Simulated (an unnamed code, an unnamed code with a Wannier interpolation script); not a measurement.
**Rb2PdC2 (P-3m1): quasiparticle bands by Wannier interpolation**

Wanted: quasiparticle gap and band widths of Rb2PdC2 (P-3m1) over the whole zone.

Program: the unnamed code. Level of theory: LDA, Wannier functions and G0W0, plane waves, PAW. Results are calculated unless marked as measured.

## (1) Starting point

The structure is trigonal, space group P-3m1 (No. 164). The conventional cell has a = 5.358 Å, b = 5.358 Å, c = 5.289 Å, α = 90.00°, β = 90.00°, γ = 120.00°. Nearest to Rb lie 6 C at 3.14 to 3.58 Å and 3 Pd at 3.42 Å. Pd has 4 C at 2.01 to 3.27 Å and 6 Rb at 3.42 Å nearest. Nearest to C lie 1 C at 1.26 Å and 2 Pd at 2.01 to 3.27 Å and 6 Rb at 3.14 to 3.58 Å. Farther neighbours are not listed.

The cell and positions come from the Crystallography Open Database and are kept as given unless a step says otherwise.

## (2) LDA bands

Levels along a band path, at the cheap level, show where the edges lie and whether the meshes to come will hold them.

This step: DFT, LDA, plane waves, PAW; PAW set soft_1.

Input file input.yaml:

```yaml
crystal:
  lattice:
    - [5.3581, 0.0, 0.0]
    - [-2.67905, 4.640250716, 0.0]
    - [0.0, 0.0, 5.2888]
  atoms:
    - { symbol: Rb, position: [0.3333333333, 0.6666666667, 0.2775] }
    - { symbol: Rb, position: [0.6666666667, 0.3333333333, 0.7225] }
    - { symbol: Pd, position: [0.0, 0.0, 0.0] }
    - { symbol: C, position: [0.0, 0.0, 0.3809] }
    - { symbol: C, position: [0.0, 0.0, 0.6191] }
kpoints:
  mp_grid: { grid: [6, 6, 4] }
  band_path:
    path:
      - [[0.0, 0.0, 0.0], [0.5, 0.0, 0.0], [0.33333333, 0.33333333, 0.0], [0.0, 0.0, 0.0], [0.0, 0.0, 0.5], [0.5, 0.0, 0.5], [0.33333333, 0.33333333, 0.5], [0.0, 0.0, 0.5]]
      - [[0.5, 0.0, 0.5], [0.5, 0.0, 0.0]]
      - [[0.33333333, 0.33333333, 0.5], [0.33333333, 0.33333333, 0.0]]
    npoints: 10
hamiltonian:
  xc: lda
  pseudopotentials: { kind: paw, paw: { folder: soft_1 }, xc_functional: pbe }
scf:
  occupations: { method: fermi_dirac, width: 0.02 }
  n_extra_bands: 69
output:
  eigenvalues: true
  fatbands: true
  write_density: true
  write_potential: true
  elf: true
  volumetric_format: npy
```

On the command line:

```sh
> dft run input.yaml --threads 4 --pin off --max-ram 18432MiB --backend cpu --events-out ev --progress --plain --runs-dir out
```

Numbers of over 12 decimals in the logs are rounded to 6 here.

Log:

```text
scf.n_extra_bands = 69 over 22 filled bands (N_el = 44.0): the run solves 91 bands
Engine: dft, aarch64-unknown-linux-gnu
Pseudopotentials: kind: paw
Pseudopotential: Rb, paw, valence charge 9, recommended cutoff 420 eV (normal), soft_1/Rb.paw
Pseudopotential: Pd, paw, valence charge 18, recommended cutoff 420 eV (normal), soft_1/Pd.paw
Pseudopotential: C, paw, valence charge 4, recommended cutoff 420 eV (normal), soft_1/C.paw
Functional definition: SPW92
  exchange = slater_x
  correlation = pw_c
Crystal: 5 atoms, lattice volume = 131.495 Å³
Basis set: ecut = 420 eV, 2567 PW (Γ)
Bands: 91, of which v1, the nominal top of the filled ones, is band 22 counted from 1 (21 counted from 0)
Symmetry: 12 space group operations
Space group: P-3m1 (ITA 164), of the structure as read, at distance tolerance 5.1e-5 Å
k-points: 24 of 144
Non-local potential: Rb, projectors of the file, l = 0: 3, l = 1: 2, l = 2: 2
Non-local potential: Pd, projectors of the file, l = 0: 2, l = 1: 2, l = 2: 2, l = 3: 1
Non-local potential: C, projectors of the file, l = 0: 2, l = 1: 2, l = 2: 1
PAW form: soft (Blöchl's): semilocal exchange-correlation on the pseudo side does not see the compensation charge
PAW frozen core: Rb, regenerated for the run's functional, and the local potential with it (the file was generated under x = pbe(κ = 0.804, μ = 0.219515), c = pbe(β = 0.066725))
PAW frozen core: Pd, regenerated for the run's functional, and the local potential with it (the file was generated under x = pbe(κ = 0.804, μ = 0.219515), c = pbe(β = 0.066725))
PAW frozen core: C, regenerated for the run's functional, and the local potential with it (the file was generated under x = pbe(κ = 0.804, μ = 0.219515), c = pbe(β = 0.066725))
PAW one-centre angular grid: Rb, 110 points (default); XC on 64 Gauss nodes
PAW one-centre angular grid: Pd, 590 points (default); XC on 64 Gauss nodes
PAW one-centre angular grid: C, 110 points (default); XC on 64 Gauss nodes
Initial density: superposition of atomic densities (chi_scale 0.1, normalization cell, long waves kept (reshape's long-wave potential 0.00 eV rms))
Initial wavefunctions: pseudopotential atomic-orbital guess
Functional: x = slater, c = lda
SCF iter   1: F=—  HF=-13688.371517 eV  |F-HF|=—  |Δ(HF+E_count)|=         —  Δρ=2.91e-1  dr2=2.14e2  ethr=3.10e-3  ⟨swp⟩=5.2  Hψ=9831  notcnv=0  defer=1201
preconditioner: auto → Kerker (q_TF=auto, 2.273 Å⁻¹)  [metal: Δε(μ)=0.020 eV  Ē_g=23.929 eV  σ=0.020 eV  W_gap=0.24  n_scr=20 (ndim 8)  ℏωp=17.7 eV  f_vac=0.000  D(μ)=6.65/eV (n_scr^D=70)]
SCF iter   2: F=—  HF=-13677.016271 eV  |F-HF|=—  |Δ(HF+E_count)|=    1.14e1  Δρ=1.55e-1  dr2=6.02e1  ethr=3.10e-3  ⟨swp⟩=2.0  Hψ=3227  notcnv=0  defer=1449
SCF iter   3: F=—  HF=-13672.543331 eV  |F-HF|=—  |Δ(HF+E_count)|=    4.47e0  Δρ=3.71e-2  dr2=2.97e0  ethr=3.10e-3  ⟨swp⟩=2.2  Hψ=3109  notcnv=0  defer=1461
SCF iter   4: F=—  HF=-13672.096107 eV  |F-HF|=—  |Δ(HF+E_count)|=   4.47e-1  Δρ=2.12e-2  dr2=1.51e0  ethr=3.10e-3  ⟨swp⟩=1.3  Hψ=2527  notcnv=0  defer=1462
SCF iter   5: F=—  HF=-13671.761986 eV  |F-HF|=—  |Δ(HF+E_count)|=   3.34e-1  Δρ=7.15e-3  dr2=2.45e-1  ethr=3.10e-3  ⟨swp⟩=2.0  Hψ=989  notcnv=0  defer=1462
SCF iter   6: F=—  HF=-13671.703321 eV  |F-HF|=—  |Δ(HF+E_count)|=   5.87e-2  Δρ=2.31e-3  dr2=2.17e-2  ethr=5.57e-4  ⟨swp⟩=1.8  Hψ=2549  notcnv=0  defer=1467
preconditioner: auto → Resta (q_TF=auto, 2.273 Å⁻¹)  ε∞=1.5  [insulator: Δε(μ)=1.503 eV  Ē_g=24.874 eV  σ=0.020 eV  W_gap=1.00  n_scr=20 (ndim 8)  ℏωp=18.3 eV  f_vac=0.118 (ignored in choosing the arm: the first look at the density read no void)  D(μ)=0.00/eV (n_scr^D=0)  ε∞_Penn≈1.5]
SCF iter   7: F=—  HF=-13671.698793 eV  |F-HF|=—  |Δ(HF+E_count)|=   4.53e-3  Δρ=7.71e-4  dr2=6.02e-4  ethr=4.94e-5  ⟨swp⟩=2.5  Hψ=1264  notcnv=0  defer=1475
SCF iter   8: F=—  HF=-13671.698717 eV  |F-HF|=—  |Δ(HF+E_count)|=   7.58e-5  Δρ=2.81e-4  dr2=1.64e-4  ethr=1.37e-6  ⟨swp⟩=2.2  Hψ=1112  notcnv=0  defer=1475
SCF iter   9: F=—  HF=-13671.698675 eV  |F-HF|=—  |Δ(HF+E_count)|=   4.24e-5  Δρ=1.01e-4  dr2=2.66e-5  ethr=3.73e-7  ⟨swp⟩=2.0  Hψ=882  notcnv=0  defer=1475
SCF iter  10: F=—  HF=-13671.698668 eV  |F-HF|=—  |Δ(HF+E_count)|=   7.21e-6  Δρ=2.93e-5  dr2=2.65e-6  ethr=6.05e-8  ⟨swp⟩=2.0  Hψ=811  notcnv=0  defer=1475
SCF iter  11: F=-13671.698667 eV  HF=-13671.698667 eV  |F-HF|=1.23e-8  |Δ(HF+E_count)|=   4.86e-7  Δρ=4.38e-6  dr2=1.69e-8  ethr=2.27e-10  ⟨swp⟩=11.7  Hψ=17240  notcnv=0
SCF 1 converged in 11 iterations: F = -13671.698667 eV  dr2 = 1.69e-8
[...]
NSCF: frozen V_eff on 93 k-points
SCF converged after 11 iterations
Free energy (F): -13671.698667 eV
Harris-Foulkes:  -13671.698667 eV  (|F-HF|=1.23e-8)
Internal energy: -13671.698667 eV  (E = F + TS)
E sigma→0 (E₀):  -13671.698667 eV
Fermi energy:    5.845805 eV
--- Per-component energies (eV) ---
  E_band       = -535.897900
  E_kinetic    = 980.732525
  E_local      = -5055.201305  (includes V_loc(G=0)·N_el)
  E_nonlocal   = 810.003595
  E_hartree    = 1902.930936
  E_xc         = -474.000216
  E_vxc        = -544.770611  (∫ρ·V_xc dr)
  E_paw        = -8923.580779  (= ΣΔE_a)
  E_vpaw       = -532.529472  (= ΣTr[D̂ρ^β])
  E_aug_tail   = 0.000188  (compensation charges beyond the density's cutoff)
  E_ewald      = -2913.932528
  E_core_change = 1.348917  (= ΣΔE_core)
  E_smearing   = -0.000000  (= −TS)
  E_closure    = 0.000000  (closes the sum)
  Σ components = -13671.698667   (vs F -13671.698667, Δ=0.00e0)
--- Band table (eV; the first three rows and the last of 24) ---
  k-point 0: bands = [... 18 lower, 3.2391, 3.6256, 3.9921, 3.9921, 8.6860, 8.7444, 10.0492, 10.0492, ... 65 higher]
  k-point 1: bands = [... 18 lower, 3.9818, 3.9818, 4.2086, 4.2086, 8.4053, 8.4053, 8.5801, 9.3594, ... 65 higher]
  k-point 2: bands = [... 18 lower, 3.9820, 3.9820, 5.0461, 5.0461, 7.4071, 7.4071, 8.6459, 9.5275, ... 65 higher]
  k-point 23: bands = [... 18 lower, 3.9884, 4.3431, 5.0096, 5.0096, 7.1078, 7.1078, 9.6107, 9.6107, ... 65 higher]
```

It took 17 s on 4 threads of Arm Neoverse V2, shared host; peak memory 0.88 GiB.

Reading the cycles: dr2 is the Hartree energy of the density residual (eV), the measure of convergence; HF is the Harris–Foulkes estimate of the energy, which meets the free energy F at convergence.

Numbers from this step:

```yaml
filled_bands: 22
gap: 1.536 eV
valence_top_at: L
conduction_bottom_at: L
least_direct_gap: 1.536 eV
```

The gap is direct, at (0.500, 0.000, 0.500).

Electronic bands along the path, in eV, zero at the top of the highest nominally filled band:

```
    point  band 19  band 20  band 21  band 22  band 23  band 24  band 25  band 26
        Γ    -1.81    -1.43    -1.06    -1.06     3.63     3.69     5.00     5.00
  halfway    -1.78    -1.09    -1.04    -0.91     2.74     3.37     4.50     5.31
        M    -1.75    -1.15    -1.02    -0.51     2.26     3.16     4.21     5.09
  halfway    -1.76    -1.13    -1.04    -0.49     2.33     2.95     4.39     5.17
        K    -1.78    -1.09    -1.09    -0.46     2.57     2.57     4.91     4.91
  halfway    -1.78    -1.09    -1.04    -0.80     2.61     3.28     4.55     5.26
        Γ    -1.81    -1.43    -1.06    -1.06     3.63     3.69     5.00     5.00
  halfway    -1.07    -1.07    -0.84    -0.84     3.35     3.35     3.53     4.31
        A    -1.07    -1.07    -0.01    -0.01     2.35     2.35     3.59     4.47
  halfway    -1.06    -1.02    -0.01    -0.01     1.96     2.58     4.04     4.67
        L    -1.04    -0.79    -0.02     0.00     1.54     2.83     4.50     4.61
  halfway    -1.05    -0.75    -0.03    -0.02     1.70     2.53     4.56     4.58
        H    -1.06    -0.71    -0.04    -0.04     2.05     2.05     4.56     4.56
  halfway    -1.06    -0.97    -0.02    -0.01     1.95     2.51     4.16     4.72
        A    -1.07    -1.07    -0.01    -0.01     2.35     2.35     3.59     4.47
jump to L    -1.04    -0.79    -0.02     0.00     1.54     2.83     4.50     4.61
  halfway    -1.04    -0.96    -0.78    -0.59     2.16     3.55     3.57     4.61
        M    -1.75    -1.15    -1.02    -0.51     2.26     3.16     4.21     5.09
jump to H    -1.06    -0.71    -0.04    -0.04     2.05     2.05     4.56     4.56
  halfway    -1.10    -0.85    -0.85    -0.54     2.57     2.57     4.18     4.18
        K    -1.78    -1.09    -1.09    -0.46     2.57     2.57     4.91     4.91
```

Valence density in the ac plane at fractional y = 0.000, with atoms of Pd and C within 0.2 Å of it. It is the smooth field of the valence electrons, not physical close to the nuclei.

Ten steps, logarithmic in the rise over the least value, from '_' (0 e/Å³) to '@' (16 e/Å³), each cell a mean:
```
@@%%++::______________..--**@@
##++--..______________..::==**
==--::..________________..::--
====::..________________..--==
++==--..________________::--++
++==--..________________::==++
**++--..________________::==++
++++--..________________::==++
++==--..________________::==++
++==::..________________..--==
==--::..________________..::==
++==::..________________..--==
%%##==::______________..--++%%
@@%%**::..____________..==##@@
```
Columns run along a (5.4 Å), rows up along c (5.3 Å). Atoms in or near the plane, at fractional coordinates: Pd at (0.00, 0.00), C at (0.00, 0.38), C at (0.00, 0.62).

ELF in the ac plane at fractional y = 0.000, with atoms of Pd and C within 0.2 Å of it. It is the smooth field of the valence electrons, not physical close to the nuclei.

Values, 14 rows by 15 columns, each cell a mean:
```
0.31 0.40 0.42 0.31 0.27 0.14 0.04 0.02 0.02 0.07 0.22 0.29 0.35 0.44 0.34
0.33 0.35 0.30 0.25 0.20 0.07 0.03 0.03 0.03 0.04 0.13 0.23 0.26 0.33 0.35
0.40 0.37 0.32 0.26 0.14 0.04 0.05 0.08 0.07 0.04 0.07 0.20 0.29 0.34 0.38
0.83 0.80 0.67 0.43 0.14 0.04 0.07 0.13 0.11 0.05 0.06 0.26 0.55 0.74 0.82
0.32 0.61 0.72 0.52 0.18 0.04 0.05 0.11 0.09 0.04 0.07 0.33 0.64 0.71 0.46
0.23 0.54 0.69 0.54 0.22 0.04 0.03 0.04 0.03 0.02 0.09 0.37 0.63 0.67 0.38
0.81 0.82 0.74 0.55 0.26 0.04 0.01 0.01 0.01 0.02 0.11 0.40 0.65 0.79 0.82
0.55 0.70 0.71 0.55 0.25 0.04 0.02 0.02 0.02 0.02 0.10 0.39 0.64 0.74 0.63
0.11 0.49 0.69 0.53 0.20 0.04 0.04 0.07 0.06 0.03 0.08 0.35 0.63 0.66 0.28
0.68 0.77 0.73 0.49 0.15 0.04 0.07 0.13 0.11 0.04 0.06 0.29 0.62 0.77 0.74
0.67 0.61 0.50 0.33 0.13 0.04 0.06 0.11 0.09 0.04 0.06 0.22 0.41 0.56 0.65
0.28 0.28 0.25 0.23 0.17 0.05 0.04 0.05 0.05 0.04 0.10 0.21 0.24 0.26 0.28
0.35 0.42 0.38 0.28 0.24 0.11 0.03 0.02 0.02 0.05 0.18 0.26 0.31 0.42 0.39
0.25 0.34 0.43 0.32 0.29 0.17 0.05 0.02 0.02 0.08 0.24 0.30 0.37 0.42 0.27
```
Columns run along a (5.4 Å), rows up along c (5.3 Å). Atoms in or near the plane, at fractional coordinates: Pd at (0.00, 0.00), C at (0.00, 0.38), C at (0.00, 0.62).

## (3) Wannier functions (C:2p Pd:4d Rb:5s) on 12×12×8

Localised functions give a small Hamiltonian that interpolates between mesh points at no cost.

This step: maximally localised Wannier functions, LDA, plane waves, PAW; PAW set soft_1.

input.yaml, the sections that differ from step 2:

```yaml
kpoints:
  mp_grid: { grid: [6, 6, 4] }
scf:
  occupations: { method: fixed }
  n_extra_bands: 69
output:
  wannier:
    kmesh: [12, 12, 8]
    projections:
      - { species: C, l: p, shell: 2 }
      - { species: Pd, l: d, shell: 4 }
      - { species: Rb, l: s, shell: 5 }
    minimise: true
    write_hr: true
    seedname: w
    conv_tol: 1.0e-06
    max_iter: 20000
    stability_check: false
    disentanglement:
      window: [0.44, 16.45]
      frozen_window: [0.44, 8.49]
      conv_tol: 1.0e-08
# crystal, hamiltonian: as in step 2
```

Log:

```text
[...]
Crystal: 5 atoms, lattice volume = 131.495 Å³
Basis set: ecut = 420 eV, 2567 PW (Γ)
Bands: 91, of which v1, the nominal top of the filled ones, is band 22 counted from 1 (21 counted from 0)
Symmetry: 12 space group operations
[...]
k-points: 24 of 144
[...]
SCF iter   1: F=—  HF=-13688.361786 eV  |F-HF|=—  |Δ(HF+E_count)|=         —  Δρ=2.90e-1  dr2=2.12e2  ethr=3.10e-3  ⟨swp⟩=4.1  Hψ=7878  notcnv=0  defer=1592
[...]
SCF iter  12: F=-13671.698667 eV  HF=-13671.698667 eV  |F-HF|=2.42e-9  |Δ(HF+E_count)|=   4.48e-8  Δρ=1.39e-6  dr2=3.16e-9  ethr=2.27e-10  ⟨swp⟩=12.6  Hψ=17796  notcnv=0
SCF 1 converged in 12 iterations: F = -13671.698667 eV  dr2 = 3.16e-9
[...]
NSCF: frozen V_eff on 134 k-points
the Wannier pass solved 134 of the 1152 points of its mesh, and has the states at the others by symmetry: states obtained by the crystal's operations at points that were solved too leave a residual of 6.11e-13 eV (read by the count's bands and the next), within 1.11e-5 eV
SCF converged after 12 iterations
Free energy (F): -13671.698667 eV
[...]
Internal energy: -13671.698667 eV  (E = F + TS)
E sigma→0 (E₀):  -13671.698667 eV
Fermi energy:    5.053035 eV
[...]
--- Band table (eV; the first three rows and the last of 24) ---
  k-point 0: bands = [... 18 lower, 3.2391, 3.6256, 3.9920, 3.9920, 8.6859, 8.7444, 10.0492, 10.0492, ... 65 higher]
  k-point 1: bands = [... 18 lower, 3.9817, 3.9817, 4.2086, 4.2086, 8.4053, 8.4053, 8.5800, 9.3593, ... 65 higher]
  k-point 2: bands = [... 18 lower, 3.9819, 3.9819, 5.0460, 5.0460, 7.4070, 7.4070, 8.6458, 9.5275, ... 65 higher]
  k-point 23: bands = [... 18 lower, 3.9883, 4.3431, 5.0095, 5.0095, 7.1078, 7.1078, 9.6107, 9.6107, ... 65 higher]
Wannier search: line search 1 of at most 20000: gauge-dependent spread (as the search counts it) 173.5470640 Å², largest recent change 1.3e1 Å² against conv_tol 1.0e-6 Å², 0 stops escaped
[...]
```

The job ended after 2.4 min (4 threads; peak memory 5.1 GiB).

This step gave:

* gauge-invariant spread: 33.83 Å²
* diagonal spread: 0.08377 Å²
* off-diagonal spread: 3.535 Å²
* total spread: 37.45 Å²
* least projectability: 7.68e-9
* localisation steps: 551
* disentanglement steps: 8896
* r.m.s. interpolation error: 0.003806 eV
* r.m.s. error near the gap: 0.001926 eV

Near the gap the model misses directly solved bands by 1.9 meV r.m.s. and by 43 meV at most in the window tested. This tests the starting bands, not the corrections carried with them.

Wannier functions, by row:

```
function   x (Å)   y (Å)   z (Å)  spread (Å²)  nearest atom  distance (Å)
       1    0.11  -0.221   0.632        4.176           Pd3         0.679
       2  -0.027   0.022   1.902        3.318            C4         0.118
       3  -0.002   0.042   1.959        2.123            C4          0.07
       4  -0.169   1.686   0.077        4.347           Pd3         1.697
       5   0.057  -0.015   3.243        2.904            C5         0.067
       6   0.021   0.035   3.318        2.074            C5          0.06
       7   0.087   -0.22  -0.631        4.155           Pd3         0.674
       8  -0.011   0.002  -0.014        1.047           Pd3         0.017
       9       0   0.028  -0.012         0.96           Pd3          0.03
      10   0.003  -0.047  -0.008        1.125           Pd3         0.048
      11   0.017   0.018  -0.002        1.021           Pd3         0.025
      12   0.355   3.654  -0.548        5.243           Rb1         2.122
      13   2.607   1.625   1.184        4.954           Rb2         2.639
```

Frozen up to 3.44 eV; above it the model need not follow the bands. Electronic bands along the path, in eV, zero at the valence-band top:

```
    point  band 19  band 20  band 21  band 22  band 23  band 24  band 25  band 26
        Γ    -1.81    -1.43    -1.06    -1.06     3.66     3.75     5.39     5.45
  halfway    -1.78    -1.09    -1.04    -0.91     2.74     3.37     5.28     5.80
        M    -1.75    -1.15    -1.02    -0.51     2.26     3.16     5.07     5.99
  halfway    -1.76    -1.13    -1.04    -0.49     2.33     2.95     5.18     5.95
        K    -1.78    -1.09    -1.09    -0.46     2.57     2.57     5.41     5.89
  halfway    -1.78    -1.09    -1.04    -0.80     2.61     3.28     5.59     5.79
        Γ    -1.81    -1.43    -1.06    -1.06     3.66     3.75     5.39     5.45
  halfway    -1.07    -1.07    -0.84    -0.84     3.35     3.35     3.71     4.47
        A    -1.07    -1.07    -0.01    -0.01     2.35     2.35     4.36     4.87
  halfway    -1.06    -1.02    -0.01    -0.01     1.96     2.58     4.73     5.56
        L    -1.04    -0.79    -0.02     0.00     1.54     2.83     4.81     6.05
  halfway    -1.05    -0.75    -0.03    -0.02     1.70     2.53     4.88     5.86
        H    -1.06    -0.71    -0.04    -0.04     2.05     2.05     4.94     5.58
  halfway    -1.06    -0.97    -0.02    -0.01     1.95     2.51     4.75     5.57
        A    -1.07    -1.07    -0.01    -0.01     2.35     2.35     4.36     4.87
jump to L    -1.04    -0.79    -0.02     0.00     1.54     2.83     4.81     6.05
  halfway    -1.04    -0.96    -0.78    -0.59     2.16     3.62     3.68     5.88
        M    -1.75    -1.15    -1.02    -0.51     2.26     3.16     5.07     5.99
jump to H    -1.06    -0.71    -0.04    -0.04     2.05     2.05     4.94     5.58
  halfway    -1.10    -0.85    -0.85    -0.54     2.57     2.57     4.64     5.28
        K    -1.78    -1.09    -1.09    -0.46     2.57     2.57     5.41     5.89
```

The same for Kohn-Sham, solved directly:

```
point  band 19  band 20  band 21  band 22  band 23  band 24  band 25  band 26
    Γ    -1.81    -1.43    -1.06    -1.06     3.63     3.69     5.00     5.00
    M    -1.75    -1.15    -1.02    -0.51     2.26     3.16     4.21     5.09
    K    -1.78    -1.09    -1.09    -0.46     2.57     2.57     4.91     4.91
    Γ    -1.81    -1.43    -1.06    -1.06     3.63     3.69     5.00     5.00
    A    -1.07    -1.07    -0.01    -0.01     2.35     2.35     3.59     4.47
    L    -1.04    -0.79    -0.02     0.00     1.54     2.83     4.50     4.61
    H    -1.06    -0.71    -0.04    -0.04     2.05     2.05     4.56     4.56
    A    -1.07    -1.07    -0.01    -0.01     2.35     2.35     3.59     4.47
    L    -1.04    -0.79    -0.02     0.00     1.54     2.83     4.50     4.61
    M    -1.75    -1.15    -1.02    -0.51     2.26     3.16     4.21     5.09
    H    -1.06    -0.71    -0.04    -0.04     2.05     2.05     4.56     4.56
    K    -1.78    -1.09    -1.09    -0.46     2.57     2.57     4.91     4.91
```

(Part 1 of 2 ends here.)

[Paths, hosts, dates, memory and timing lines, banners, echoed tables and standing remarks are left out of the program output.]

[Logs are printed without paths, hosts, clocks, repeated set-up lines and the standing remarks that a program may print on its own settings, such as how far it seeks lower states.]

[Runs of the session that timed out or met a known fault of the program may be left out.]

[Hosts, paths, dates, database ids (printed as entryN), source tags and the programs' standing remarks are cut or masked in the printed files.]
